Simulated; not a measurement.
# SiGe2 (model cell, started as antifluorite): phonon inputs changed, part 2 of 2

Which inputs matter for the phonons of SiGe2 (model cell, started as antifluorite), and which break the run?

DFT PBEsol, scalar-relativistic, plane waves, PAW.

So far, highest frequency on the path or at a solved wavevector (cm⁻¹): step 3 (phonons on a q mesh) 232.

The structure was built from a prototype and need not be the compound's stable phase.

## (5) Test: a typed displacement of 0.002 Å

The change under test: a typed displacement of 0.002 Å. A short step drowns in force noise and a long one picks up anharmonic terms. Against the base run the input also has finite displacements, to which this key belongs, in place of linear response, in a 2×2×2 supercell.

Contents of input.yaml:

```yaml
crystal:
  lattice:
    - [0.0, 3.0597254466, 3.0597254466]
    - [3.0597254466, 0.0, 3.0597254466]
    - [3.0597254466, 3.0597254466, 0.0]
  atoms:
    - { symbol: Si, position: [0.0, 0.0, 0.0] }
    - { symbol: Ge, position: [0.25, 0.25, 0.25] }
    - { symbol: Ge, position: [0.75, 0.75, 0.75] }
kpoints:
  mp_grid: { grid: [12, 12, 12] }
hamiltonian:
  xc: pbesol
scf:
  occupations: { method: methfessel_paxton, width: 0.15 }
output:
  eigenvalues: true
phonons:
  method: fd
  supercell: [2, 2, 2]
  temperatures: { t_max: 1000, t_step: 50 }
  qpath:
    path:
      - [[0.0, 0.0, 0.0], [0.5, 0.0, 0.5], [0.625, 0.25, 0.625]]
      - [[0.375, 0.375, 0.75], [0.0, 0.0, 0.0], [0.5, 0.5, 0.5], [0.5, 0.25, 0.75], [0.5, 0.0, 0.5]]
    npoints: 10
  amplitude: 0.002
```

The run is started by

```bash
$ dft run input.yaml --threads 4 --pin off --max-ram 7168MiB --backend cpu --events-out ev --progress --plain --runs-dir out
```

Numbers of over 12 decimals in the logs are rounded to 6 here.

What it wrote:

```text
Warning: phonons: the dynamical matrix that this run interpolates holds no multipole term above the dipole-dipole one, and a site of this crystal is no centre of inversion, so its interpolated transverse optical and acoustic branches and sound speeds can stay off near Gamma, and the density of states and the thermodynamics with them. What a run solves at a wave vector of phonons.qpoints, Gamma apart, where the deck admits one, is free of this, and under fd what a larger phonons.supercell samples
Engine: dft, aarch64-unknown-linux-gnu
Pseudopotentials: kind: paw
Pseudopotential: Si, paw, valence charge 4, recommended cutoff 420 eV (normal), Si.paw
Pseudopotential: Ge, paw, valence charge 14, recommended cutoff 420 eV (normal), Ge.paw
Functional definition: PBEsol
  exchange = pbesol_x
  correlation = pbesol_c
Crystal: 24 atoms, lattice volume = 458.318 Å³
Basis set: ecut = 420 eV, 8873 PW (Γ), exchange–correlation on 120×120×120 points (8 copies of the dense FFT grid, shifted against one another)
Bands: 153, of which v1, the nominal top of the filled ones, is band 128 counted from 1 (127 counted from 0)
Symmetry: 384 space group operations
k-points: 16 of 216
Non-local potential: Si, projectors of the file, l = 0: 2, l = 1: 2, l = 2: 2
Non-local potential: Ge, projectors of the file, l = 0: 2, l = 1: 2, l = 2: 3, l = 3: 1
PAW form: soft (Blöchl's): semilocal exchange-correlation on the pseudo side does not see the compensation charge
PAW frozen core: Si, regenerated for the run's functional, and the local potential with it (the file was generated under x = pbe(κ = 0.804, μ = 0.219515), c = pbe(β = 0.066725))
PAW frozen core: Ge, regenerated for the run's functional, and the local potential with it (the file was generated under x = pbe(κ = 0.804, μ = 0.219515), c = pbe(β = 0.066725))
PAW one-centre angular grid: Si, 110 points (default); XC on 64 Gauss nodes
PAW one-centre angular grid: Ge, 590 points (default); XC on 64 Gauss nodes
Initial density: handed on by an earlier stage of this run
Initial wavefunctions: those handed on with the density
Functional: x = pbesol(κ = 0.804, μ = 0.123457), c = pbesol(β = 0.046)
SCF iter   1: F=—  HF=-73019.706979 eV  |F-HF|=—  |Δ(HF+E_count)|=         —  Δρ=3.29e-8  dr2=3.23e-12  ethr=1.00e-12  ⟨swp⟩=3.1  Hψ=6246  notcnv=0  defer=18
preconditioner: auto → Kerker (q_TF=auto, 2.476 Å⁻¹)  [metal: Δε(μ)=0.007 eV  Ē_g=19.655 eV  σ=0.150 eV  W_gap=0.04  n_scr=112 (ndim 8)  ℏωp=27.8 eV  f_vac=0.009  D(μ)=14.65/eV (n_scr^D=112)]
SCF iter   2: F=-73019.706979 eV  HF=-73019.706979 eV  |F-HF|=0.00e0  |Δ(HF+E_count)|=  2.91e-11  S|Δr|=    0.00e0  Δρ=2.01e-8  dr2=1.25e-12  ethr=1.00e-12  ⟨swp⟩=5.3  Hψ=5646  notcnv=0
SCF 1 converged in 2 iterations: F = -73019.706979 eV  dr2 = 1.25e-12
[...]
Bands: 20, of which v1, the nominal top of the filled ones, is band 16 counted from 1 (15 counted from 0)
Symmetry: 48 space group operations
k-points: 72 of 1728
[...]
eigensolver tolerance schedule: the retry pair's looser diagonalisation over-reported the residual by 481433.70 of it (diagonalisation noise at an unbounded share of the residual, at the tolerance the schedule requests for it); recorded, not acted on — ethr = c·dr2/N_el stays at c = 1.0e-1
[...]
SCF 2 converged in 2 iterations: F = -9127.463372 eV  dr2 = 1.67e-12
[...]
phonons: the bands overlap, so this run is a metal and interpolates without the dipole-dipole term. If the crystal is really an insulator or semiconductor, its LO-TO splitting is missing
Symmetry: 8 space group operations
k-points: 30 of 216 (time reversal used)
[...]
```

Wall time 60 s (4 threads of Arm Neoverse V2, shared host); peak memory 2.8 GiB.

The run was cut off at the time limit after its SCF cycle had converged; no result of it is taken.

The program's message: “Warning: rende”

## (6) Test: a typed displacement of 0.03 Å

The change under test: a typed displacement of 0.03 Å. A short step drowns in force noise and a long one picks up anharmonic terms. Against the base run the input also has finite displacements, to which this key belongs, in place of linear response, in a 2×2×2 supercell.

input.yaml, as its differences from that of step 5:

```diff
@@ -26,2 +26,2 @@
     npoints: 10
-  amplitude: 0.002
+  amplitude: 0.03
```

What it wrote:

```text
Warning: phonons: the dynamical matrix that this run interpolates holds no multipole term above the dipole-dipole one, and a site of this crystal is no centre of inversion, so its interpolated transverse optical and acoustic branches and sound speeds can stay off near Gamma, and the density of states and the thermodynamics with them. What a run solves at a wave vector of phonons.qpoints, Gamma apart, where the deck admits one, is free of this, and under fd what a larger phonons.supercell samples
Engine: dft, aarch64-unknown-linux-gnu
Pseudopotentials: kind: paw
Pseudopotential: Si, paw, valence charge 4, recommended cutoff 420 eV (normal), Si.paw
Pseudopotential: Ge, paw, valence charge 14, recommended cutoff 420 eV (normal), Ge.paw
Functional definition: PBEsol
  exchange = pbesol_x
  correlation = pbesol_c
Crystal: 24 atoms, lattice volume = 458.318 Å³
Basis set: ecut = 420 eV, 8873 PW (Γ), exchange–correlation on 120×120×120 points (8 copies of the dense FFT grid, shifted against one another)
Bands: 153, of which v1, the nominal top of the filled ones, is band 128 counted from 1 (127 counted from 0)
Symmetry: 384 space group operations
k-points: 16 of 216
Non-local potential: Si, projectors of the file, l = 0: 2, l = 1: 2, l = 2: 2
Non-local potential: Ge, projectors of the file, l = 0: 2, l = 1: 2, l = 2: 3, l = 3: 1
PAW form: soft (Blöchl's): semilocal exchange-correlation on the pseudo side does not see the compensation charge
PAW frozen core: Si, regenerated for the run's functional, and the local potential with it (the file was generated under x = pbe(κ = 0.804, μ = 0.219515), c = pbe(β = 0.066725))
PAW frozen core: Ge, regenerated for the run's functional, and the local potential with it (the file was generated under x = pbe(κ = 0.804, μ = 0.219515), c = pbe(β = 0.066725))
PAW one-centre angular grid: Si, 110 points (default); XC on 64 Gauss nodes
PAW one-centre angular grid: Ge, 590 points (default); XC on 64 Gauss nodes
Initial density: handed on by an earlier stage of this run
Initial wavefunctions: those handed on with the density
Functional: x = pbesol(κ = 0.804, μ = 0.123457), c = pbesol(β = 0.046)
SCF iter   1: F=—  HF=-73019.706979 eV  |F-HF|=—  |Δ(HF+E_count)|=         —  Δρ=2.36e-7  dr2=1.73e-10  ethr=3.91e-12  ⟨swp⟩=3.1  Hψ=6246  notcnv=0  defer=18
preconditioner: auto → Kerker (q_TF=auto, 2.476 Å⁻¹)  [metal: Δε(μ)=0.007 eV  Ē_g=19.655 eV  σ=0.150 eV  W_gap=0.04  n_scr=112 (ndim 8)  ℏωp=27.8 eV  f_vac=0.009  D(μ)=14.65/eV (n_scr^D=112)]
SCF iter   2: F=-73019.706979 eV  HF=-73019.706979 eV  |F-HF|=5.82e-11  |Δ(HF+E_count)|=  4.37e-11  S|Δr|=    0.00e0  Δρ=1.35e-7  dr2=7.85e-11  ethr=1.00e-12  ⟨swp⟩=4.3  Hψ=5303  notcnv=0
SCF 1 converged in 2 iterations: F = -73019.706979 eV  dr2 = 7.85e-11
[...]
Bands: 20, of which v1, the nominal top of the filled ones, is band 16 counted from 1 (15 counted from 0)
Symmetry: 48 space group operations
k-points: 72 of 1728
[...]
eigensolver tolerance schedule: the retry pair's looser diagonalisation over-reported the residual by 141606.34 of it (diagonalisation noise at 1.12 of the residual, at the tolerance the schedule requests for it); recorded, not acted on — ethr = c·dr2/N_el stays at c = 1.0e-1
[...]
SCF 2 converged in 2 iterations: F = -9127.463372 eV  dr2 = 4.82e-12
[...]
phonons: the bands overlap, so this run is a metal and interpolates without the dipole-dipole term. If the crystal is really an insulator or semiconductor, its LO-TO splitting is missing
Symmetry: 8 space group operations
k-points: 30 of 216 (time reversal used)
[...]
```

It took 60 s on 4 threads; peak memory 2.8 GiB.

The run was cut off at the time limit after its SCF cycle had converged; no result of it is taken.

The program's message: “Warning: rende”

## (7) What came out

```json
{
 "highest optical mode at the zone centre (no LO-TO term), base": "232 cm⁻¹",
 "lowest optical zone-centre mode, base": "139 cm⁻¹"
}
```

With finite displacements and looser force threshold in place of linear response, the modes at Γ move by up to 2.8 cm⁻¹, and the result is not to be trusted. With a typed displacement of 0.002 Å the run was stopped at its time limit after 60 s, which says nothing on the setting. With a typed displacement of 0.03 Å the run was stopped at its time limit after 60 s, which says nothing on the setting. The base run itself has imaginary modes: it ran to its end, but the structure is not a minimum. With no gap, or one that is small against the smearing, the frequencies hang on the k mesh and the smearing, most of all near Kohn anomalies. The starting cell was built on a prototype and not taken from a measurement, so the phase need not exist. These are harmonic frequencies at zero temperature: anharmonic shifts, linewidths and thermal expansion are left out.

[Logs are printed without paths, hosts, clocks, repeated set-up lines and the standing remarks that a program may print on its own settings, such as how far it seeks lower states.]

[Hosts, paths, dates, database ids (printed as entryN), source tags and the programs' standing remarks are cut or masked in the printed files.]
